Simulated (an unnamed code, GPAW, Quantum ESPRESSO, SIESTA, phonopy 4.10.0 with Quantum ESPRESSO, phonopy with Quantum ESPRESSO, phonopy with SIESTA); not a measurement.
# LaW (Pm-3m): modes at Γ in several programs

Aim: the zone-centre modes of LaW (Pm-3m) from the forces on displaced atoms, in more than one program.

Method: DFT PBE, plane waves, GBRV ultrasoft pseudopotentials (first level), in Quantum ESPRESSO 7.5.

The structure was built from a prototype and need not be the compound's stable phase.

### 1. The starting structure

Symmetry: Pm-3m, No. 221, cubic system. Conventional cell: a = 3.688 Å, b = 3.688 Å, c = 3.688 Å, α = 90.00°, β = 90.00°, γ = 90.00°. Nearest to La lie 8 W at 3.19 Å. Nearest to W lie 8 La at 3.19 Å. Farther neighbours are not listed.

### 2. A first look

A cheap run with smearing and empty bands tells whether the crystal has a gap, which sets the smearing width and the k meshes later on.

This step: DFT PBE, scalar-relativistic, plane waves, PAW; PAW set soft_1 (unnamed code).

input.yaml reads:

```yaml
crystal:
  lattice:
    - [3.68795695, 0.0, 0.0]
    - [0.0, 3.68795695, 0.0]
    - [0.0, 0.0, 3.68795695]
  atoms:
    - { symbol: La, position: [0.0, 0.0, 0.0] }
    - { symbol: W, position: [0.5, 0.5, 0.5] }
kpoints:
  mp_grid: { grid: [6, 6, 6] }
hamiltonian:
  xc: pbe
  pseudopotentials: { kind: paw, paw: { folder: soft_1 } }
scf:
  occupations: { method: gaussian, width: 0.1 }
output:
  forces: true
  stress: true
  eigenvalues: true
```

Started as:

```sh
$ dft run input.yaml --threads 4 --pin off --max-ram 9216MiB --backend cpu --events-out ev --progress --plain --runs-dir out
```

Numbers of over 12 decimals in the logs are rounded to 6 here.

Log:

```text
Engine: dft, aarch64-unknown-linux-gnu
Pseudopotentials: kind: paw
Pseudopotential: La, paw, valence charge 11, recommended cutoff 420 eV (normal), soft_1/La.paw
Pseudopotential: W, paw, valence charge 14, recommended cutoff 420 eV (normal), soft_1/W.paw
Functional definition: PBE
  parameter kappa = 0.804
  parameter beta = 0.066725
  exchange = pbe_x(kappa = kappa, mu = beta*pi^2/3)
  correlation = pbe_c(beta = beta)
Crystal: 2 atoms, lattice volume = 50.160 Å³
Basis set: ecut = 420 eV, 949 PW (Γ), exchange–correlation on 50×50×50 points (8 copies of the dense FFT grid, shifted against one another)
Bands: 17, of which v1, the nominal top of the filled ones, is band 13 counted from 1 (12 counted from 0)
Symmetry: 48 space group operations
Space group: Pm-3m (ITA 221), of the structure as read, at distance tolerance 3.7e-5 Å
k-points: 20 of 216
[...]
E_ewald      = -2238.100355
  E_smearing   = -0.036349  (= −TS)
  E_closure    = -0.000000  (closes the sum)
  Σ components = -16633.801078   (vs F -16633.801078, Δ=0.00e0)
--- Forces (eV/Å), atoms counted from 1 ---
  atom   1  La    -0.00000000     0.00000000     0.00000000
  atom   2  W      0.00000000    -0.00000000     0.00000000
  max |Σ_I F_I| component: 2.25e-29 eV/Å
--- Stress (GPa, compression-positive) ---
       -4.381987       0.000000       0.000000
       -0.000000      -4.381987       0.000000
        0.000000       0.000000      -4.381987
  P = ⅓ Tr σ = -4.3820 GPa (-43.820 kbar)
--- Band table (eV; the first three rows and the last of 20) ---
  k-point 0: bands = [... 9 lower, 11.7949, 11.7949, 14.9265, 14.9265, 14.9265, 17.7284, 17.7284, 17.7284]
  k-point 1: bands = [... 9 lower, 12.0090, 12.2799, 14.8541, 14.8541, 14.9920, 17.1182, 17.5886, 17.7291]
  k-point 2: bands = [... 9 lower, 12.5820, 13.2163, 14.8101, 14.8101, 15.1269, 15.9127, 16.9606, 17.3957]
  k-point 19: bands = [... 9 lower, 13.7044, 13.7044, 14.7139, 14.7139, 14.7139, 15.8752, 16.7044, 16.7044]
[key lines of the parts left out:]
SCF converged after 8 iterations
Free energy (F): -16633.801078 eV
Fermi energy:    14.652110 eV
```

Wall time 0.49 s (4 threads of Arm Neoverse V2, shared host); peak memory 0.39 GiB; 1.4 s of CPU time.

Worked out from the results:

```yaml
pressure: -4.382 GPa
volume_per_atom: 25.08 Å³
gap_on_the_k_mesh: 0 eV
```

No gap opens on this mesh, so smearing is kept; the start stands at -4.4 GPa.

### 3. Relaxing the cell, Quantum ESPRESSO PBE

A level has its own equilibrium cell, which is sought here; levels that aren't relaxed below take the first one's cell. Plane waves with GBRV ultrasoft potentials: the basis doesn't move with the atoms and converges with the cutoff.

This step: DFT PBE, plane waves, GBRV ultrasoft pseudopotentials (Quantum ESPRESSO 7.5).

relax.py reads:

```python
import os
import numpy as np
from ase.io import read, write
from ase.calculators.espresso import Espresso, EspressoProfile
from ase.constraints import FixSymmetry
from ase.optimize import BFGS
from ase.filters import FrechetCellFilter

def calculator(label):
    return Espresso(profile=EspressoProfile(command='mpirun -n 4 pw.x -nk 4', pseudo_dir=os.path.abspath('pseudo')), directory=label,
                    pseudopotentials={'La': 'La.upf', 'W': 'W.upf'}, kpts=(12, 12, 12),
                    input_data=dict(ecutwfc=54.0, ecutrho=324.0, occupations='smearing', smearing='fd', degauss=0.00735, conv_thr=1e-10,
                                    mixing_beta=0.7, electron_maxstep=200, tprnfor=True, tstress=True, disk_io='none'))

atoms = read('POSCAR')
atoms.set_constraint(FixSymmetry(atoms, symprec=1e-3))
atoms.calc = calculator('relax')
opt = BFGS(FrechetCellFilter(atoms), trajectory='relax.traj')
if not opt.run(fmax=0.002, steps=80):
    raise RuntimeError('relaxation not converged')
print('cell', atoms.cell.cellpar().round(4), 'volume per atom', round(atoms.get_volume() / len(atoms), 4))
```

POSCAR reads:

```
La W 
 1.0000000000000000
     3.6879569499999998    0.0000000000000000    0.0000000000000000
     0.0000000000000000    3.6879569499999998    0.0000000000000000
     0.0000000000000000    0.0000000000000000    3.6879569499999998
 La  W  
   1   1
Direct
  0.0000000000000000  0.0000000000000000  0.0000000000000000
  0.5000000000000000  0.5000000000000000  0.5000000000000000
```

Started as:

```sh
$ python relax.py
```

Log:

```text
[clock times left out]
Step          Energy          fmax
BFGS:    0    -3558.432734        0.552404
BFGS:    1    -3558.444095        0.421654
BFGS:    2    -3558.459060        0.019867
BFGS:    3    -3558.459119        0.000549
cell [ 3.6291  3.6291  3.6291 90.     90.     90.    ] volume per atom 23.8976
```

Relaxation path:

```csv
step,energy less that of the first step (eV),volume (Å³)
1,0.0000,50.16
2,-0.0114,49.57
3,-0.0263,47.71
4,-0.0264,47.80
```

```csv
"conventional cell, symmetrised",before,after,change
a (Å),3.688,3.629,-1.6 %
b (Å),3.688,3.629,-1.6 %
c (Å),3.688,3.629,-1.6 %
volume (Å³/atom),25.08,23.90,-4.7 %
```

Final coordinates:

```
La W
1.0
     3.62906    0.00000    0.00000
     0.00000    3.62906    0.00000
     0.00000    0.00000    3.62906
La W
1 1
Direct
  0.00000 0.00000 0.00000
  0.50000 0.50000 0.50000
```

Worked out from the results:

| Item | Value |
| --- | --- |
| volume per atom | 23.90 Å³ |

The cutoff is raised for this step, since the stress converges more slowly than the forces and a low one would shrink the cell.

### 4. Displaced cells, Quantum ESPRESSO PBE (own cell)

At the zone centre all cells move alike, so single atoms of the unit cell are moved, by 0.03 Å along the few directions that symmetry leaves unlike.

forces.py reads:

```python
import os
import numpy as np
from ase.io import read, write
from ase.calculators.espresso import Espresso, EspressoProfile
from glob import glob

def calculator(label):
    return Espresso(profile=EspressoProfile(command='mpirun -n 4 pw.x -nk 4', pseudo_dir=os.path.abspath('pseudo')), directory=label,
                    pseudopotentials={'La': 'La.upf', 'W': 'W.upf'}, kpts=(12, 12, 12),
                    input_data=dict(ecutwfc=40.0, ecutrho=240.0, occupations='smearing', smearing='fd', degauss=0.00735, conv_thr=1e-10,
                                    mixing_beta=0.7, electron_maxstep=200, tprnfor=True, tstress=False, disk_io='none'))

forces = []
for name in sorted(glob('POSCAR-*')):
    atoms = read(name, format='vasp')
    atoms.calc = calculator(name.replace('POSCAR', 'disp'))
    forces.append(atoms.get_forces())
    print(name, 'energy', round(atoms.get_potential_energy(), 6), 'eV  largest force', round(float(abs(forces[-1]).max()), 5), 'eV/A', flush=True)
np.save('forces.npy', np.array(forces))
```

POSCAR reads:

```
La W 
 1.0000000000000000
     3.6290645999999995    0.0000000000000000    0.0000000000000000
     0.0000000000000000    3.6290645999999995    0.0000000000000000
     0.0000000000000000    0.0000000000000000    3.6290645999999995
 La  W  
   1   1
Direct
  0.0000000000000000  0.0000000000000000  0.0000000000000000
  0.4999999999999999  0.4999999999999999  0.4999999999999999
```

displace.py reads:

```python
import phonopy
from phonopy.interface.calculator import read_crystal_structure, write_supercells_with_displacements

cell, info = read_crystal_structure('POSCAR', interface_mode='vasp')
ph = phonopy.Phonopy(cell, supercell_matrix=[1, 1, 1], primitive_matrix='P')
ph.generate_displacements(distance=0.03)
write_supercells_with_displacements('vasp', ph.supercell, ph.supercells_with_displacements)
ph.save('phonopy_disp.yaml')
print(len(ph.supercells_with_displacements), 'displaced supercells of', len(ph.supercell), 'atoms')
```

Started as:

```sh
$ python displace.py
$ python forces.py
```

Log:

```text
POSCAR-001 energy -3558.381661 eV  largest force 0.11754 eV/A
POSCAR-002 energy -3558.381659 eV  largest force 0.11757 eV/A
```

The largest force component is 0.12 eV/Å. The forces are taken at 40 Ry, well under the cutoff of the relaxation, so they carry a larger basis error.

### 5. Force constants by phonopy, Quantum ESPRESSO PBE (own cell)

Forces over shifts give the constants, symmetry fills in the rest, and the drift of the forces is removed so that the acoustic modes vanish at Γ.

phonons.py reads:

```python
import numpy as np
import phonopy

ph = phonopy.load('phonopy_disp.yaml', produce_fc=False, is_nac=False)
f = np.load('forces.npy')
ph.forces = f - f.mean(axis=1, keepdims=True)
ph.produce_force_constants()
ph.symmetrize_force_constants()
ph.run_qpoints([[0, 0, 0]])
print('THz', np.round(ph.qpoints.frequencies[0], 3))
ph.set_irreps([0, 0, 0], degeneracy_tolerance=0.05)
ph.show_irreps()
```

Started as:

```sh
$ python phonons.py
```

Log:

```text
THz [-0.     0.     0.     3.479  3.479  3.479]

-------------------------------
  Irreducible representations
-------------------------------
q-point: [0. 0. 0.]
Point group: m-3m
Point group at q-point: m-3m

Original rotation matrices:

     1         2         3         4         5         6
 --------  --------  --------  --------  --------  --------
  1  0  0  -1  0  0   0 -1  0   0  1  0  -1  0  0   1  0  0
  0  1  0   0 -1  0   1  0  0  -1  0  0   0 -1  0   0  1  0
  0  0  1   0  0 -1   0  0  1   0  0 -1   0  0  1   0  0 -1

     7         8         9        10        11        12
 --------  --------  --------  --------  --------  --------
  0  1  0   0 -1  0   1  0  0  -1  0  0   0 -1  0   0  1  0
 -1  0  0   1  0  0   0 -1  0   0  1  0  -1  0  0   1  0  0
  0  0  1   0  0 -1   0  0 -1   0  0  1   0  0 -1   0  0  1

    13        14        15        16        17        18
 --------  --------  --------  --------  --------  --------
 -1  0  0   1  0  0   0  1  0   0 -1  0   0  0  1   0  0 -1
  0  1  0   0 -1  0   1  0  0  -1  0  0   1  0  0  -1  0  0
  0  0 -1   0  0  1   0  0 -1   0  0  1   0  1  0   0 -1  0

    19        20        21        22        23        24
 --------  --------  --------  --------  --------  --------
  0  0  1   0  0 -1   0  0  1   0  0 -1   0  0  1   0  0 -1
  0 -1  0   0  1  0  -1  0  0   1  0  0   0  1  0   0 -1  0
  1  0  0  -1  0  0   0 -1  0   0  1  0  -1  0  0   1  0  0

    25        26        27        28        29        30
 --------  --------  --------  --------  --------  --------
  0  0 -1   0  0  1   0  0 -1   0  0  1   0  0 -1   0  0  1
  1  0  0  -1  0  0   0 -1  0   0  1  0  -1  0  0   1  0  0
  0 -1  0   0  1  0  -1  0  0   1  0  0   0  1  0   0 -1  0

    31        32        33        34        35        36
 --------  --------  --------  --------  --------  --------
  0  0 -1   0  0  1   0  1  0   0 -1  0   1  0  0  -1  0  0
[...]
37        38        39        40        41        42
 --------  --------  --------  --------  --------  --------
[...]
43        44        45        46        47        48
 --------  --------  --------  --------  --------  --------
[...]
Transformation matrix:

 1.000  0.000  0.000
 0.000  1.000  0.000
 0.000  0.000  1.000

Rotation matrices after transformation matrix:

     E         i        C4        S4       C4^2       sgh
 --------  --------  --------  --------  --------  --------
[...]
C4        S4       C4^2       sgh       C2        sgd
 --------  --------  --------  --------  --------  --------
[...]
C4^2       sgh       C2        sgd       C3        S6
 --------  --------  --------  --------  --------  --------
[...]
C2        sgd       C3        S6        C4        S4
 --------  --------  --------  --------  --------  --------
[...]
C3        S6        C2        sgd       C3        S6
 --------  --------  --------  --------  --------  --------
[...]
C4        S4        C3        S6        C4        S4
 --------  --------  --------  --------  --------  --------
[...]
0  1  0   0 -1  0   0  0  1   0  0 -1   0  0  1   0  0 -1
  1  0  0  -1  0  0   1  0  0  -1  0  0   0 -1  0   0  1  0

    C3        S6        C2        sgd       C3        S6
 --------  --------  --------  --------  --------  --------
  0 -1  0   0  1  0  -1  0  0   1  0  0   0 -1  0   0  1  0
  0  0  1   0  0 -1   0  0  1   0  0 -1   0  0 -1   0  0  1
 -1  0  0   1  0  0   0  1  0   0 -1  0   1  0  0  -1  0  0

    C2        sgd       C3        S6        C4        S4
 --------  --------  --------  --------  --------  --------
 -1  0  0   1  0  0   0  1  0   0 -1  0   1  0  0  -1  0  0
  0  0 -1   0  0  1   0  0 -1   0  0  1   0  0 -1   0  0  1
  0 -1  0   0  1  0  -1  0  0   1  0  0   0  1  0   0 -1  0

Character table:

  1 (  -0.000): T1u
    ( 3,   0.0) ( 3, 180.0) ( 1,   0.0) ( 1, 180.0) ( 1, 180.0) ( 1,   0.0)
    ( 1,   0.0) ( 1, 180.0) ( 1, 180.0) ( 1,   0.0) ( 1, 180.0) ( 1,   0.0)
    ( 1, 180.0) ( 1,   0.0) ( 1, 180.0) ( 1,   0.0) ( 0,   0.0) ( 0,   0.0)
    ( 1, 180.0) ( 1,   0.0) ( 0,   0.0) ( 0,   0.0) ( 1,   0.0) ( 1, 180.0)
    ( 0,   0.0) ( 0,   0.0) ( 1, 180.0) ( 1,   0.0) ( 0,   0.0) ( 0,   0.0)
    ( 1,   0.0) ( 1, 180.0) ( 0,   0.0) ( 0,   0.0) ( 1,   0.0) ( 1, 180.0)
    ( 0,   0.0) ( 0,   0.0) ( 1, 180.0) ( 1,   0.0) ( 0,   0.0) ( 0,   0.0)
    ( 1, 180.0) ( 1,   0.0) ( 0,   0.0) ( 0,   0.0) ( 1,   0.0) ( 1, 180.0)

  4 (   3.479): T1u
    ( 3,   0.0) ( 3, 180.0) ( 1,   0.0) ( 1, 180.0) ( 1, 180.0) ( 1,   0.0)
    ( 1,   0.0) ( 1, 180.0) ( 1, 180.0) ( 1,   0.0) ( 1, 180.0) ( 1,   0.0)
    ( 1, 180.0) ( 1,   0.0) ( 1, 180.0) ( 1,   0.0) ( 0,   0.0) ( 0,   0.0)
    ( 1, 180.0) ( 1,   0.0) ( 0,   0.0) ( 0,   0.0) ( 1,   0.0) ( 1, 180.0)
    ( 0,   0.0) ( 0,   0.0) ( 1, 180.0) ( 1,   0.0) ( 0,   0.0) ( 0,   0.0)
    ( 1,   0.0) ( 1, 180.0) ( 0,   0.0) ( 0,   0.0) ( 1,   0.0) ( 1, 180.0)
    ( 0,   0.0) ( 0,   0.0) ( 1, 180.0) ( 1,   0.0) ( 0,   0.0) ( 0,   0.0)
    ( 1, 180.0) ( 1,   0.0) ( 0,   0.0) ( 0,   0.0) ( 1,   0.0) ( 1, 180.0)
```

Worked out from the results:

```
highest optical zone-centre mode (no LO-TO term) : 116.0 cm⁻¹
lowest optical zone-centre mode                  : 116.0 cm⁻¹
```

No LO-TO term; unit eigenvectors of the mass-weighted matrix. The modes at Γ (shares of kinetic energy by element, %):

```csv
mode,frequency (cm⁻¹),symmetry,La %,W %
1,0.0,T1u,43,57
2,0.0,T1u,43,57
3,0.0,T1u,43,57
4,116.0,T1u,57,43
5,116.0,T1u,57,43
6,116.0,T1u,57,43
```

Displacements in mode 4 (116.0 cm⁻¹), the largest set to 1:
```
La1  0.00  0.00  1.00
W2   0.00  0.00 -0.76
```

The lowest optical mode at Γ lies at 116 cm⁻¹.

### 6. Relaxing the cell, SIESTA PBE TZP

A level has its own equilibrium cell, which is sought here; levels that aren't relaxed below take the first one's cell. Strictly confined atomic orbitals (TZP) keep the basis small; forces then carry an error of the basis and a ripple from the real-space grid.

This step: DFT PBE, numerical atomic orbitals (TZP), PseudoDojo norm-conserving pseudopotentials converted to PSML (SIESTA 5.4.2).

relax.py reads:

```python
import os
import numpy as np
from ase.io import read, write
from ase.units import Rydberg
from ase.calculators.siesta import Siesta
from ase.calculators.siesta.parameters import Species
from ase.constraints import FixSymmetry
from ase.optimize import BFGS
from ase.filters import FrechetCellFilter

def calculator(label):
    return Siesta(label='siesta', directory=label, command='mpirun -n 4 siesta < PREFIX.fdf > PREFIX.out', xc='PBE', basis_set='TZP',
                  energy_shift=0.005 * Rydberg, mesh_cutoff=800 * Rydberg, spin='non-polarized', pseudo_path=os.path.abspath('pseudo'), symlink_pseudos=True,
                  species=[Species(symbol=e, basis_set='TZP', pseudopotential=e + '.psml') for e in ['La', 'W']],
                  fdf_arguments={'kgrid.MonkhorstPack': ['12 0 0 0.0', '0 12 0 0.0', '0 0 12 0.0'], 'SCF.DM.Tolerance': 1e-6, 'MaxSCFIterations': 200, 'SCF.MustConverge': True,
                                 'ElectronicTemperature': '0.1 eV', 'SCF.Mixer.Weight': 0.2, 'SCF.Mixer.History': 8, 'Diag.ParallelOverK': True,
                                 'Grid.CellSampling': ['0.5 0.5 0.0', '0.5 0.0 0.5', '0.0 0.5 0.5']})

atoms = read('POSCAR')
atoms.set_constraint(FixSymmetry(atoms, symprec=1e-3))
atoms.calc = calculator('relax')
opt = BFGS(FrechetCellFilter(atoms), trajectory='relax.traj')
if not opt.run(fmax=0.002, steps=80):
    raise RuntimeError('relaxation not converged')
print('cell', atoms.cell.cellpar().round(4), 'volume per atom', round(atoms.get_volume() / len(atoms), 4))
```

POSCAR is that of step 4.

Started as:

```sh
$ python relax.py
```

Log:

```text
[clock times left out]
Step          Energy          fmax
BFGS:    0    -3015.880172        0.508375
BFGS:    1    -3015.889740        0.369751
BFGS:    2    -3015.899485        0.028404
BFGS:    3    -3015.899557        0.000700
cell [ 3.6752  3.6752  3.6752 90.     90.     90.    ] volume per atom 24.8201
```

Step by step:

```csv
step,energy less that of the first step (eV),volume (Å³)
1,0.0000,47.80
2,-0.0096,48.32
3,-0.0193,49.74
4,-0.0194,49.64
```

```csv
"conventional cell, symmetrised",before,after,change
a (Å),3.629,3.675,+1.3 %
b (Å),3.629,3.675,+1.3 %
c (Å),3.629,3.675,+1.3 %
volume (Å³/atom),23.90,24.82,+3.9 %
```

Final coordinates:

```cif
data_structure
_symmetry_space_group_name_H-M 'P 1'
_symmetry_Int_Tables_number 1
_cell_length_a 3.6752
_cell_length_b 3.6752
_cell_length_c 3.6752
_cell_angle_alpha 90.000
_cell_angle_beta 90.000
_cell_angle_gamma 90.000
_cell_volume 49.64
loop_
_atom_site_label
_atom_site_type_symbol
_atom_site_fract_x
_atom_site_fract_y
_atom_site_fract_z
_atom_site_occupancy
La1 La 0.00000 0.00000 0.00000 1
W2 W 0.50000 0.50000 0.50000 1
```

Numbers from this step:

| Property | Result |
| --- | --- |
| volume per atom | 24.82 Å³ |

Its volume is 3.9 % above that of the first level.

### 7. Forces on displaced atoms, SIESTA PBE TZP (own cell)

forces.py reads:

```python
import os
import numpy as np
from ase.io import read, write
from ase.units import Rydberg
from ase.calculators.siesta import Siesta
from ase.calculators.siesta.parameters import Species
from glob import glob

def calculator(label):
    return Siesta(label='siesta', directory=label, command='mpirun -n 4 siesta < PREFIX.fdf > PREFIX.out', xc='PBE', basis_set='TZP',
                  energy_shift=0.005 * Rydberg, mesh_cutoff=800 * Rydberg, spin='non-polarized', pseudo_path=os.path.abspath('pseudo'), symlink_pseudos=True,
                  species=[Species(symbol=e, basis_set='TZP', pseudopotential=e + '.psml') for e in ['La', 'W']],
                  fdf_arguments={'kgrid.MonkhorstPack': ['12 0 0 0.0', '0 12 0 0.0', '0 0 12 0.0'], 'SCF.DM.Tolerance': 1e-6, 'MaxSCFIterations': 200, 'SCF.MustConverge': True,
                                 'ElectronicTemperature': '0.1 eV', 'SCF.Mixer.Weight': 0.2, 'SCF.Mixer.History': 8, 'Diag.ParallelOverK': True,
                                 'Grid.CellSampling': ['0.5 0.5 0.0', '0.5 0.0 0.5', '0.0 0.5 0.5']})

forces = []
for name in sorted(glob('POSCAR-*')):
    atoms = read(name, format='vasp')
    atoms.calc = calculator(name.replace('POSCAR', 'disp'))
    forces.append(atoms.get_forces())
    print(name, 'energy', round(atoms.get_potential_energy(), 6), 'eV  largest force', round(float(abs(forces[-1]).max()), 5), 'eV/A', flush=True)
np.save('forces.npy', np.array(forces))
```

POSCAR reads:

```
La W 
 1.0000000000000000
     3.6751752999999998    0.0000000000000000    0.0000000000000000
     0.0000000000000000    3.6751752999999998    0.0000000000000000
     0.0000000000000000    0.0000000000000000    3.6751752999999998
 La  W  
   1   1
Direct
  0.0000000000000000  0.0000000000000000  0.0000000000000000
  0.4999999999999999  0.4999999999999999  0.4999999999999999
```

displace.py is that of step 4.

Started as:

```sh
$ python displace.py
$ python forces.py
```

Log:

```text
POSCAR-001 energy -3015.749832 eV  largest force 0.17219 eV/A
POSCAR-002 energy -3015.749824 eV  largest force 0.17228 eV/A
```

Numbers from this step:

* net force left over, by displaced cell: 1.40e-4, 3.00e-4 eV/Å

The largest force component is 0.17 eV/Å.

(Part 1 of 2 ends here.)

[Host names and launcher messages were left out of these logs when they were recorded.]

[Logs are printed without paths, hosts, clocks, repeated set-up lines and the standing remarks that a program may print on its own settings, such as how far it seeks lower states.]

[Hosts, paths, dates, database ids (printed as entryN), source tags and the programs' standing remarks are cut or masked in the printed files.]
